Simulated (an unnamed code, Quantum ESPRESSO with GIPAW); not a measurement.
# 7Li and 17O NMR of a model of germanate glass

Aim: build a small model, relax it by DFT, and compute the NMR parameters of every atom, sorted by its surroundings. The system is a germanate glass of 39 atoms, Ge10Li6O23.

Report form: the programs' logs are mostly left out.

### Step 1. Electric field gradients

Quadrupolar couplings follow from the ground-state density, with its shape near the nuclei restored by PAW, so they come from a single point.

This step: DFT, PBE, plane waves, PAW, scalar-relativistic, field gradients; PAW set soft_1, on the relaxed atoms.

File input.yaml:

```yaml
crystal:
  lattice:
    - [7.66185197, -0.11736574, 0.07468992]
    - [-0.11736574, 7.83454331, -0.00302229]
    - [0.07468992, -0.00302229, 7.73291878]
  atoms:
    - { symbol: Ge, position: [0.21201496, 0.56622038, 0.02087799] }
    - { symbol: Ge, position: [0.98743795, 0.90552849, 0.10424398] }
    - { symbol: Ge, position: [0.03929269, 0.04275834, 0.50526175] }
    - { symbol: Ge, position: [0.93807347, 0.43267278, 0.37933552] }
    - { symbol: Ge, position: [0.89668891, 0.6818109, 0.75430244] }
    - { symbol: Ge, position: [0.4965004, 0.45585988, 0.30375435] }
    - { symbol: Ge, position: [0.02411817, 0.2686088, 0.8662712] }
    - { symbol: Ge, position: [0.59863, 0.15399492, 0.76837773] }
[... 27 atom lines left out ...]
    - { symbol: O, position: [0.92056675, 0.20773784, 0.38674283] }
    - { symbol: O, position: [0.11376276, 0.19671265, 0.66630762] }
    - { symbol: O, position: [0.78954577, 0.2234442, 0.87119362] }
    - { symbol: O, position: [0.43931614, 0.23552278, 0.28029853] }
  symmetry: { detect: false }
kpoints:
  mp_grid: { grid: [2, 2, 2] }
scf:
  occupations: { method: fixed }
hamiltonian:
  xc: pbe
  pseudopotentials: { kind: paw, frozen_core: stored, paw: { folder: soft_1 } }
output:
  forces: true
  stress: true
  efg: { quadrupole_moments_barn: { Ge: -0.196, Li: -0.0401, O: -0.02558 } }
  write_density: true
  write_potential: true
  elf: true
  volumetric_format: npy
```

Command:

```console
$ dft run input.yaml --threads 4 --pin off --max-ram 16384MiB --backend cpu --events-out ev --progress --plain --runs-dir out
```

The job ended after 10 s (4 threads of Intel Xeon 6975P-C (Granite Rapids), shared host; peak memory 2.1 GiB).

The largest coupling is 53.6 MHz, on Ge1 (Ge[6]).

Electrostatic potential energy in the ac plane at fractional y = 0.682, with atoms of Ge and Li and O within 0.2 Å of it. With pseudopotentials it is smooth inside the atoms' cores, unlike the true potential.

Ten even steps from '0' (-27 eV) to '9' (11 eV), each cell a mean:
```
998766899999999999999
999888779999999998888
899996115999999986546
689994001899999963223
489996002788986752342
489999657767710142342
689999998666500044223
899999998777710277667
999999999888986899889
999889999999999999999
997558998999999999999
985115898999999999999
985115899999999999999
997557999999999999999
999889999999999999999
999999999999988899999
999999999999854589999
999999999999720279999
998877899999720279999
998656789999864689999
998655789999988999999
```
Columns run along a (7.7 Å; values clipped at the 3rd and 97th percentile), rows up along c (7.7 Å). Atoms in or near the plane, at fractional coordinates: Ge at (0.90, 0.75), Li at (0.18, 0.41), Li at (0.68, 0.13), O at (0.68, 0.68), O at (0.33, 0.81).

Valence density in the ac plane at fractional y = 0.682, with atoms of Ge and Li and O within 0.2 Å of it. It is the smooth field of the valence electrons, not physical close to the nuclei.

Ten steps, logarithmic in the rise over the least value, from '_' (0 e/Å³) to '@' (26 e/Å³), each cell a mean:
```
______..........________________..::....__
________..::::--::..____________..........
..______..--++++==::____________....::::..
..______..==**##++::..____........--****--
..______..--****==::......::----::++@@@@**
..________::------::....--++**++--++@@@@++
..__________..........::--**##**--::==++--
..________________......::++**++--........
....____________....____..::--::..____....
....__________........______....______....
..____::::____::::::..__________________..
____::++++::..::::::..____________________
____::**++::__......______________________
______::::________________________________
__________________________________________
__________________________________________
__________________________..--..__________
______......____........__==**++__________
____..::::....__..::....__==**==..________
____..::--::..__......____..::......______
____..::::::..__________________......____
```
Columns run along a (7.7 Å), rows up along c (7.7 Å). Atoms in or near the plane, at fractional coordinates: Ge at (0.90, 0.75), Li at (0.18, 0.41), Li at (0.68, 0.13), O at (0.68, 0.68), O at (0.33, 0.81).

### Step 2. Ground state in pw.x

gipaw.x reads the ground state of pw.x, so the SCF is repeated there with files that carry the core reconstruction and a tight threshold. One k-point at (¼, ¼, ¼) stands for the zone, which converges faster than Γ at the same cost.

A patched development version of Quantum ESPRESSO. The PAW files were made with ld1.x from the pslibrary 1.0.0 recipes, with GIPAW reconstruction switched on.

File scf.in:

```
&control
  calculation = 'scf'
  prefix = 'x'
  outdir = './tmp/'
  pseudo_dir = './'
/
&system
  ibrav = 0
  nat = 39
  ntyp = 3
  ecutwfc = 50
  ecutrho = 330
  nbnd = 148
  nosym = .true.
/
&electrons
  conv_thr = 1.0d-09
  mixing_beta = 0.7
  electron_maxstep = 100
/
ATOMIC_SPECIES
  Ge 72.630 Ge.pbe-dn-kjpaw_psl.1.0.0-gipaw.UPF
  Li 6.940 Li.pbe-sl-kjpaw_psl.1.0.0-gipaw.UPF
  O 15.999 O.pbe-n-kjpaw_psl.1.0.0-gipaw.UPF
CELL_PARAMETERS angstrom
  7.66185197 -0.11736574 0.07468992
  -0.11736574 7.83454331 -0.00302229
  0.07468992 -0.00302229 7.73291878
ATOMIC_POSITIONS crystal
  Ge 0.21201496 0.56622038 0.02087799
  Ge 0.98743795 0.90552849 0.10424398
  Ge 0.03929269 0.04275834 0.50526175
  Ge 0.93807347 0.43267278 0.37933552
  Ge 0.89668891 0.68181090 0.75430244
  Ge 0.49650040 0.45585988 0.30375435
  Ge 0.02411817 0.26860880 0.86627120
  Ge 0.59863000 0.15399492 0.76837773
[... 27 atom lines left out ...]
  O 0.92056675 0.20773784 0.38674283
  O 0.11376276 0.19671265 0.66630762
  O 0.78954577 0.22344420 0.87119362
  O 0.43931614 0.23552278 0.28029853
K_POINTS crystal
  1
  0.25 0.25 0.25 1
```

Command:

```console
$ mpirun -np 4 pw.x -in scf.in > scf.out
```

### Step 3. GIPAW: job nmr

Linear response to a magnetic field of long wavelength gives the induced current, and from it the shielding tensor of every atom at once.

File nmr.in:

```
&inputgipaw
  job = 'nmr'
  prefix = 'x'
  tmp_dir = './tmp/'
  restart_mode = 'from_scratch'
  verbosity = 'low'
  q_gipaw = 0.01
  spline_ps = .true.
  conv_threshold = 1.0d-12
  use_nmr_macroscopic_shape = .false.
  pawproj(1) = .true.
  pawproj(2) = .true.
  pawproj(3) = .true.
/
```

Command:

```console
$ mpirun -np 4 gipaw.x -in nmr.in > nmr.out
```

This build of gipaw.x prints that it isn't audited and that its numbers are no references by themselves.

The f-sum rule, a check on cutoff and mesh, is missed by at most 0.19 electrons on its diagonal, or 0.005 an atom. Its off-diagonal terms don't vanish on a single k-point.

### Step 4. NMR parameters atom by atom

A spectrum shows classes of sites and no single atoms, so each atom is labelled by its neighbours.

Reference lines, from the same functional and files: 7Li: δ = (88.02 − σ), zero at aqueous Li+, fitted to 7 measured sites in Li2CO3, Li2O, Li2S, Li2Si2O5, Li3PO4, LiF and SrLi2SiO4, with a scatter of 0.56 ppm (standard error over the points kept). Those crystals were relaxed in atoms and cell by the unnamed code on the PAW set used for this model (soft_1). The σ that goes into the line is σ_iso plus the shape term of a spherical sample, 8.0 ppm here.

The shieldings hold no macroscopic shape term. Neighbours count within bond cut-offs, each next neighbour once, also across a shared edge; Qn counts bridges to any network cation, and angles are those at anions between two network cations; modifiers count anions within a fixed reach (Li 2.6, Na and Ca 3.0, Sr 3.2, Ba 3.4, K 3.45 Å to O), and bonds to H stay out of an anion's mean; (×n) marks like atoms. Qn is a tetrahedron with n bridging anions; a number in brackets is a coordination number. C_Q is for 7Li, 17O and 73Ge.

| atom | surroundings | further | mean bond (Å) | bridge angle (°) | σ_iso (ppm) | span (ppm) | δ_iso (ppm) | C_Q (MHz) | η_Q |
| --- | --- | --- | --- | --- | --- | --- | --- | --- | --- |
| Ge1 | Ge[6] | next 6 Ge (an anion bridges three) (a shared edge) | 1.924 | 126 | 1543 | 183 | - | 53.6 | 0.31 |
| Ge2 | Ge[4] | next 4 Ge | 1.787 | 127 | 1339 | 179 | - | -21.9 | 0.75 |
| Ge3 | Ge[5] | next 5 Ge | 1.873 | 136 | 1467 | 199 | - | -40.8 | 0.38 |
| Ge4 | Ge[4] | next 4 Ge | 1.786 | 144 | 1402 | 215 | - | -30.8 | 0.93 |
| Ge5 | Ge[5] | next 6 Ge (an anion bridges three) | 1.875 | 139 | 1487 | 248 | - | 22.6 | 0.60 |
| Ge6 | Ge[4] | next 4 Ge | 1.785 | 130 | 1361 | 145 | - | -21.5 | 0.28 |
| Ge7 | Ge[5] | next 5 Ge (an anion bridges three) (a shared edge) | 1.870 | 133 | 1481 | 245 | - | -31.7 | 0.92 |
| Ge8 | Ge[4] | next 3 Ge | 1.772 | 140 | 1378 | 340 | - | 43.5 | 0.75 |
| Ge9 | Ge[4] | next 3 Ge | 1.782 | 135 | 1330 | 246 | - | 31.9 | 0.58 |
| Ge10 | Ge[4] | next 4 Ge | 1.772 | 131 | 1359 | 278 | - | 43.5 | 0.29 |
| Li11 | Li[4] | - | 2.043 | - | 79.06 | 6.7 | 0.94 | 0.180 | 0.71 |
| Li12 | Li[5] | - | 2.139 | - | 79.95 | 5.8 | 0.05 | -0.091 | 0.68 |
| Li13 | Li[5] | - | 2.212 | - | 79.79 | 10.4 | 0.20 | -0.224 | 0.98 |
| Li14 | Li[4] | - | 1.966 | - | 77.84 | 15.2 | 2.16 | 0.180 | 0.85 |
| Li15 | Li[4] | - | 1.936 | - | 78.24 | 6.7 | 1.76 | 0.128 | 0.66 |
| Li16 | Li[5] | - | 2.120 | - | 78.38 | 10.7 | 1.61 | -0.292 | 0.50 |
| O17 | O on 3 (GeGeGe) | - | 1.968 | - | -28.7 | - | - | 7.54 | 0.63 |
| O18 | bridging Ge-O-Ge | near 1 Li | 1.898 | 120 | 77.0 | - | - | -7.62 | 0.68 |
| O19 | bridging Ge-O-Ge | - | 1.771 | 146 | 122.3 | - | - | -8.27 | 0.56 |
| O20 | bridging Ge-O-Ge | near 1 Li | 1.854 | 147 | 94.9 | - | - | -8.78 | 0.53 |
| O21 | bridging Ge-O-Ge | near 1 Li | 1.817 | 138 | 117.8 | - | - | -7.83 | 0.43 |
| O22 | bridging Ge-O-Ge | near 1 Li | 1.795 | 141 | 148.1 | - | - | -8.12 | 0.70 |
| O23 | non-bridging Ge-O | near 3 Li | 1.725 | - | 183.1 | - | - | -7.36 | 0.26 |
| O24 | bridging Ge-O-Ge | near 1 Li | 1.825 | 109 | 4.3 | - | - | 6.21 | 0.83 |
| O25 | bridging Ge-O-Ge | near 1 Li | 1.807 | 124 | 129.1 | - | - | -7.37 | 0.83 |
| O26 | bridging Ge-O-Ge | near 1 Li | 1.841 | 153 | 115.3 | - | - | -8.65 | 0.26 |
| O27 | bridging Ge-O-Ge | near 1 Li | 1.838 | 145 | 104.2 | - | - | -8.53 | 0.37 |
| O28 | bridging Ge-O-Ge | near 2 Li | 1.827 | 141 | 129.4 | - | - | -7.62 | 0.51 |
| O29 | non-bridging Ge-O | near 3 Li | 1.725 | - | 175.1 | - | - | -7.37 | 0.08 |
| O30 | bridging Ge-O-Ge | near 1 Li | 1.823 | 143 | 159.7 | - | - | -8.05 | 0.53 |
| O31 | bridging Ge-O-Ge | near 2 Li | 1.860 | 122 | 134.9 | - | - | -6.68 | 0.91 |
| O32 | bridging Ge-O-Ge | near 1 Li | 1.794 | 117 | 135.2 | - | - | -6.78 | 0.93 |
| O33 | bridging Ge-O-Ge | near 2 Li | 1.863 | 122 | 107.2 | - | - | -7.21 | 0.66 |
| O34 | bridging Ge-O-Ge | near 2 Li | 1.876 | 124 | 65.2 | - | - | -7.57 | 0.71 |
| O35 | bridging Ge-O-Ge | near 2 Li | 1.832 | 126 | 88.7 | - | - | -6.44 | 0.80 |
| O36 | bridging Ge-O-Ge | - | 1.810 | 133 | 76.4 | - | - | -8.84 | 0.36 |
| O37 | bridging Ge-O-Ge | - | 1.799 | 133 | 58.3 | - | - | -7.81 | 0.53 |
| O38 | bridging Ge-O-Ge | - | 1.786 | 150 | 131.4 | - | - | -9.61 | 0.33 |
| O39 | bridging Ge-O-Ge | near 1 Li | 1.797 | 138 | 167.3 | - | - | -8.31 | 0.63 |

Gathered by surroundings (P_Q = |C_Q| (1 + η²/3)^½):

| nucleus | surroundings | atoms | scale | mean (ppm) | range (ppm) | mean P_Q (MHz) |
| --- | --- | --- | --- | --- | --- | --- |
| 7Li | Li[4] | 3 | δ_iso | 1.62 | 0.94 to 2.16 | 0.177 |
| 7Li | Li[5] | 3 | δ_iso | 0.62 | 0.05 to 1.61 | 0.219 |
| 17O | O on 3 (GeGeGe) | 1 | σ_iso | -28.7 | - | 8.03 |
| 17O | bridging Ge-O-Ge | 20 | σ_iso | 108.3 | 4.3 to 167.3 | 8.29 |
| 17O | non-bridging Ge-O | 2 | σ_iso | 179.1 | 175.1 to 183.1 | 7.41 |
| 73Ge | Ge[4] | 6 | σ_iso | 1361 | 1330 to 1402 | 34.24 |
| 73Ge | Ge[5] | 3 | σ_iso | 1478 | 1467 to 1487 | 33.85 |
| 73Ge | Ge[6] | 1 | σ_iso | 1543 | - | 54.43 |

Simulated spectrum: 7Li fast MAS, 9.4 T (155.6 MHz), central transition to second order, lines broadened by 0.8 ppm; rigid lattice, with dipolar and J couplings and satellite transitions left out.

δ (ppm), intensity and a bar:
```
     5.45       0.00 
     5.20       0.00 
     4.95       0.00 
     4.70       0.01 
     4.45       0.01 
     4.20       0.01 
     3.95       0.01 
     3.70       0.02 
     3.45       0.02 #
     3.20       0.03 #
     2.95       0.06 ##
     2.70       0.14 ####
     2.45       0.34 ##########
     2.20       0.64 ###################
     1.95       0.90 ###########################
     1.71       1.00 ##############################
     1.46       0.89 ###########################
     1.21       0.71 #####################
     0.96       0.63 ###################
     0.71       0.59 ##################
     0.46       0.66 ####################
     0.21       0.84 #########################
     0.10       0.87 ##########################
    -0.04       0.79 ########################
    -0.29       0.47 ##############
    -0.54       0.19 ######
    -0.79       0.07 ##
    -1.04       0.03 #
    -1.29       0.02 #
    -1.54       0.02 
    -1.79       0.01 
    -2.04       0.01 
    -2.29       0.01 
    -2.53       0.01 
    -2.78       0.00 
    -3.03       0.00 
    -3.26       0.00
```

Well-separated maxima, weaker and overlapping ones left out (ppm: height): 1.71: 1.00, 0.10: 0.87.

### Step 5. Outcome

```json
{
 "non-bridging anions per network cation": "0.20",
 "7Li, Li with 4 neighbours": "3 atoms, mean δ_iso 1.62 ppm, mean P_Q 0.18 MHz",
 "7Li, Li with 5 neighbours": "3 atoms, mean δ_iso 0.62 ppm, mean P_Q 0.22 MHz",
 "17O, O on 3 (GeGeGe)": "1 atom, mean σ_iso -28.7 ppm, mean P_Q 8.03 MHz",
 "17O, bridging Ge-O-Ge": "20 atoms, mean σ_iso 108.3 ppm, mean P_Q 8.29 MHz",
 "17O, non-bridging Ge-O": "2 atoms, mean σ_iso 179.1 ppm, mean P_Q 7.41 MHz",
 "73Ge, Ge with 4 neighbours": "6 atoms, mean σ_iso 1361 ppm, mean P_Q 34.24 MHz",
 "73Ge, Ge with 5 neighbours": "3 atoms, mean σ_iso 1478 ppm, mean P_Q 33.85 MHz",
 "73Ge, Ge with 6 neighbours": "1 atom, mean σ_iso 1543 ppm, mean P_Q 54.43 MHz"
}
```

The 39 atoms fall into 8 classes of surroundings; 7Li covers δ_iso 0.05 to 2.16 ppm over Li[4] and Li[5]. The 7Li shift falls as the mean bond lengthens (correlation -0.80 over 6 atoms). Non-bridging oxygens have smaller couplings than bridging ones (mean P_Q 7.4 against 8.3 MHz). Higher coordination shields Ge: the mean shift (read from the shieldings) drops by 65 to 117 ppm for each further neighbour, judged on single atoms in some classes. Over the 6 sites of class Ge[4], σ_iso rises with the mean bridging angle, by 3.2 ppm for each degree (correlation +0.77; few points, so a rough guide). The shares of structural units belong to this one small cell, cooled at 100 K/ps, and are not those of a real glass; strain and the lack of motion tend to raise C_Q of tetrahedral and modifier sites. In tests on four oxide crystals this set-up gave field gradients 4 to 9 % above those of a second PAW code at oxygen, and 6 % below at Al in corundum. The response used a single k-point, (¼, ¼, ¼). In tests on three oxide cells of about 25 atoms that left errors of 1 to 3.5 ppm on Si and Al, under 1 ppm on B, Li and H and 5 to 12 ppm on O (r.m.s., against a shifted 2×2×2 mesh); other nuclei were not tested. Spans missed by up to 10 ppm on Si and Al and by tens of ppm on O, so none are given for anions.

[Logs are printed without paths, hosts, clocks, repeated set-up lines and the standing remarks that a program may print on its own settings, such as how far it seeks lower states.]

[Hosts, paths, dates, database ids (printed as entryN), source tags and the programs' standing remarks are cut or masked in the printed files.]

[Where a shifted k mesh is named, it is that of the shielding runs; field gradients and relaxations by the unnamed code can have run on the unshifted mesh.]

[This study's Quantum ESPRESSO runs used a patched development version (8.0dev).]
